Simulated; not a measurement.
Entries from a set of simulations; values are calculated unless marked as measured.

## HfSi (model cell, started as zinc blende): from the cell to its phonons

The structure is cubic, space group F-43m (No. 216). Conventional cell: a = 6.048 Å, b = 6.048 Å, c = 6.048 Å, α = 90.00°, β = 90.00°, γ = 90.00°. Nearest to Hf lie 4 Si at 2.62 Å. Si has 4 Hf at 2.62 Å nearest. Farther neighbours are not listed.

```yaml
method: DFT r2SCAN, scalar-relativistic, plane waves, PAW
program: unnamed code
settings_of_one_run: cutoff 500 eV, 12×12×12 k-mesh, 4×4×4 q-mesh, fixed occupations
cost: 5 runs, 18 min in all on 4 threads of AMD EPYC 9R45, shared host (the runs of this entry)
notes: The structure was built from a prototype and need not be the compound’s stable phase. The program’s warnings: phonon interpolation lacks quadrupole term and vibrations at or below zero. The program warns that the interpolation holds no quadrupole term, so branches close to Γ can be off in this crystal. Spin-orbit coupling is left out, which can matter for the heavy elements here. The starting cell was built on a prototype and not taken from a measurement, so the phase need not exist. With the macroscopic field of the longitudinal modes the top of the zone-centre spectrum lies at 352 cm⁻¹, against 306 cm⁻¹ without it. With the field response the log warns that the k mesh is coarse for the force constants too, so the frequencies may not be converged. These are harmonic frequencies at zero temperature: anharmonic shifts, linewidths and thermal expansion are left out.
space_group_after_relaxation_within_0p01_a: F-43m
volume_per_atom: 27.7 Å³
gap_on_the_k_mesh: 0.316 eV
highest_optical_mode_at_the_zone_centre_no_lo_to_term: 306 cm⁻¹
top_of_the_zone_centre_spectrum_with_the_field: 352 cm⁻¹
lowest_optical_zone_centre_mode: 306 cm⁻¹
mean_high_frequency_dielectric_constant: 20.8
mean_static_dielectric_constant: 27.6
largest_born_charge_third_of_the_trace: 4.17 e
lowest_mode_on_the_q_mesh_acoustic_modes_at_gamma_apart: -3.3 cm⁻¹
highest_frequency_on_the_path_or_at_a_solved_wavevector: 352 cm⁻¹
imaginary_modes_on_the_4x4x4_q_mesh: one or more, weakly
```

No mode is clearly imaginary at the 8 irreducible wavevectors solved, but the lowest, 3.3i cm⁻¹, is too near zero to call. Without the field, the optical modes at Γ form one degenerate level at 306 cm⁻¹.

[Logs are printed without paths, hosts, clocks, repeated set-up lines and the standing remarks that a program may print on its own settings, such as how far it seeks lower states.]

[Hosts, paths, dates, database ids (printed as entryN), source tags and the programs' standing remarks are cut or masked in the printed files.]
